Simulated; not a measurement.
# From response functions to U, by hand: MnI2 monolayer

Given the printed responses of MnI2 monolayer, obtain U by hand and check it against the program.

Method: PBE, U by linear response; plane waves, collinear spin, no spin–orbit coupling.

### 1. Set-up

The cell holds 3 atoms: 1 Mn and 2 I. Cell: a = 4.160 Å, b = 4.160 Å, c = 18.410 Å, α = 90.0°, β = 90.0°, γ = 120.0°. It derives from MnI2. one layer cut from the bulk crystal, unrelaxed, 15 A of vacuum. Vacuum lies along c.

Structure file:

```cif
data_structure
_symmetry_space_group_name_H-M 'P 1'
_symmetry_Int_Tables_number 1
_cell_length_a 4.1600
_cell_length_b 4.1600
_cell_length_c 18.4100
_cell_angle_alpha 90.000
_cell_angle_beta 90.000
_cell_angle_gamma 120.000
_cell_volume 275.91
loop_
_atom_site_label
_atom_site_type_symbol
_atom_site_fract_x
_atom_site_fract_y
_atom_site_fract_z
_atom_site_occupancy
Mn1 Mn 0.00000 0.00000 0.50000 1
I2 I 0.66667 0.33333 0.59261 1
I3 I 0.33333 0.66667 0.40739 1
```

### 2. The response run

File input.yaml:

```yaml
crystal:
  lattice:
    - [4.160000185, 0.0, 0.0]
    - [-2.080000092, 3.60266584, 0.0]
    - [0.0, 0.0, 18.41]
  atoms:
    - { symbol: Mn, position: [0.0, 0.0, 0.5], spin: 5.1 }
    - { symbol: I, position: [0.666666667, 0.333333333, 0.592613] }
    - { symbol: I, position: [0.333333333, 0.666666667, 0.407387] }
magnetization:
  spin_polarized: true
kpoints:
  mp_grid: { grid: [6, 6, 1] }
hamiltonian:
  xc: pbe
  hubbard:
    sites: [{ species: Mn, l: d, u_eff: linear-response }]
    lr: { qmesh: [2, 2, 1] }
scf:
  occupations: { method: fermi_dirac, width: 0.05 }
output:
  eigenvalues: true
```

Command:

```console
$ dft run input.yaml --threads 2 --pin off --max-ram 5120MiB --backend cpu --events-out ev --progress --plain --runs-dir out
```

Numbers of over 12 decimals in the logs are rounded to 6 here.

The program printed:

```text
Mn: projections on atomic orbitals take those of the free atom [Ne] 3s2 3p6 3d5 4s2, of charge +0.00 (hamiltonian.pseudopotentials.projection_atoms); the dataset's partial waves leave at most 9.0e-7 of an orbital's norm unspanned inside its sphere
[...]
k-point 1 ↑: bands = [... 21 lower, -4.7065, -2.8710, -2.5401, -2.2521, -2.2235, -1.5251, 2.4916, 3.5398, ... 4 higher]
  k-point 2 ↑: bands = [... 21 lower, -4.9141, -4.1150, -3.2152, -2.8058, -2.1210, -1.6525, 1.9161, 3.5806, ... 4 higher]
  k-point 6 ↓: bands = [... 21 lower, -2.8941, 1.8093, 1.9404, 1.9404, 2.0555, 2.0555, 3.3317, 4.9477, ... 4 higher]
Occupation matrices written to <dir>
[key lines of the parts left out:]
SCF converged after 12 iterations
Magnetization: 5.0000 μB (27.0000 up, 22.0000 down)
Free energy (F): -18925.389215 eV
Fermi energy:    -0.104064 eV
```

It took 55 s on 2 threads of Arm Neoverse V2, shared host; peak memory 0.88 GiB; 1.8 min of CPU time.

The cell holds one Mn shell, so at each wavevector the bare response χ₀ and the screened one χ are single numbers (electrons per eV of shift):

| q (fractions) | weight | χ₀ | χ |
| --- | --- | --- | --- |
| 0 0 0 | 0.25 | -0.1622 | -0.104 |
| 0 -0.5 0 | 0.75 | -0.1684 | -0.1034 |

### 3. U from the wavevectors

In the supercell that the mesh stands for, the matrices χ₀ and χ are diagonal in q. The on-site element of χ₀⁻¹ − χ⁻¹ is then the weighted mean of 1/χ₀(q) − 1/χ(q):

| q | 1/χ₀ | 1/χ | difference (eV) | × weight |
| --- | --- | --- | --- | --- |
| 0 0 0 | -6.165 | -9.615 | 3.450 | 0.863 |
| 0 -0.5 0 | -5.938 | -9.671 | 3.733 | 2.800 |

The sum is U = 3.66 eV.

### 4. A self-consistent U

input.yaml, the sections that differ from step 2:

```yaml
kpoints:
  mp_grid: { grid: [5, 5, 1] }
hamiltonian:
  xc: pbe
  hubbard:
    sites: [{ species: Mn, l: d, u_eff: self-consistent }]
    lr: { max_cycles: 12 }
# crystal, magnetization, scf, output: as in step 2
```

The program printed:

```text
[...]
LR-U cycle 1: input U_eff = [0.000] eV
Crystal: 3 atoms, lattice volume = 275.912 Å³
Basis set: ecut = 420 eV, 5311 PW (Γ)
Bands: 33, of which v1, the nominal top of the filled ones, is band 25 counted from 1 (24 counted from 0)
Symmetry: 12 space group operations
[...]
k-points: 5 of 25
[...]
Starting moments: Σ|m| = 5.1 μB on 1 of 3 sites
[...]
k-point 1 ↑: bands = [... 21 lower, -4.6828, -3.1102, -2.6152, -2.3541, -2.2903, -1.5252, 2.5318, 3.5223, ... 4 higher]
  k-point 2 ↑: bands = [... 21 lower, -4.8933, -4.4740, -3.3059, -2.9616, -2.0046, -1.6595, 1.6574, 3.5224, ... 4 higher]
  k-point 4 ↓: bands = [... 21 lower, -2.8301, 1.5050, 1.7109, 1.7687, 1.9649, 2.0457, 3.1737, 4.6778, ... 4 higher]
Occupation matrices written to <dir>
[key lines of the parts left out:]
SCF converged after 12 iterations
Magnetization: 5.0000 μB (27.0000 up, 22.0000 down)
Free energy (F): -18925.447605 eV
Fermi energy:    -0.164364 eV
```

Wall time 39 s (2 threads); peak memory 0.54 GiB.

This run (PBE, one cell, self-consistent) fed each U back as the input of the next response:

| cycle | U in (eV) | U out (eV) |
| --- | --- | --- |
| 1 | 0 | 3.45 |
| 2 | 3.45 | 3.145 |
| 3 | 3.145 | 3.177 |
| last | ? | ? |

Take U out as linear in U in through cycles 2 and 3: the slope is (3.177 − 3.145) / (3.145 − 3.45) = -0.105, and the fixed point U = (3.145 − (-0.105) × 3.45) / (1 − (-0.105)) = 3.17 eV.

### 5. Outcome

| Quantity | Value |
| --- | --- |
| U by hand | 3.66 eV |
| the program's plain matrix element | 3.66 eV |
| the U that it reports | 3.66 eV |
| fixed point from cycles 2 and 3 | 3.17 eV |
| U after 4 cycles | 3.17 eV |

**Reading.** The hand sum gives 3.66 eV against the program's plain element of 3.66 eV. The point q = 0 alone, where all images are shifted together, would give 3.45 eV. Inverting the averaged responses instead, 1/⟨χ₀⟩ − 1/⟨χ⟩ = 3.66 eV, leaves out how a shift on one site moves its neighbours. The line through two cycles predicts 3.17 eV; the run ended at 3.17 eV after 4 cycles. A slope between −1 and 0 makes the cycles close in from both sides. That run uses one cell, so its U is not converged with the distance between images. U belongs to the state on which the response was measured and to the projectors (the default); the state printed in the log is the closing SCF at the computed U.

[Logs and program files are shortened in this print: banners, set-up blocks, solver, clock and traceback lines can be left out without a mark of their own.]

[Logs are printed without paths, hosts, clocks, repeated set-up lines and the standing remarks that a program may print on its own settings, such as how far it seeks lower states.]

[Hosts, paths, dates, database ids (printed as entryN), source tags and the programs' standing remarks are cut or masked in the printed files.]

[Where a cell is said to come from a database of computed structures, the database is the Materials Project.]
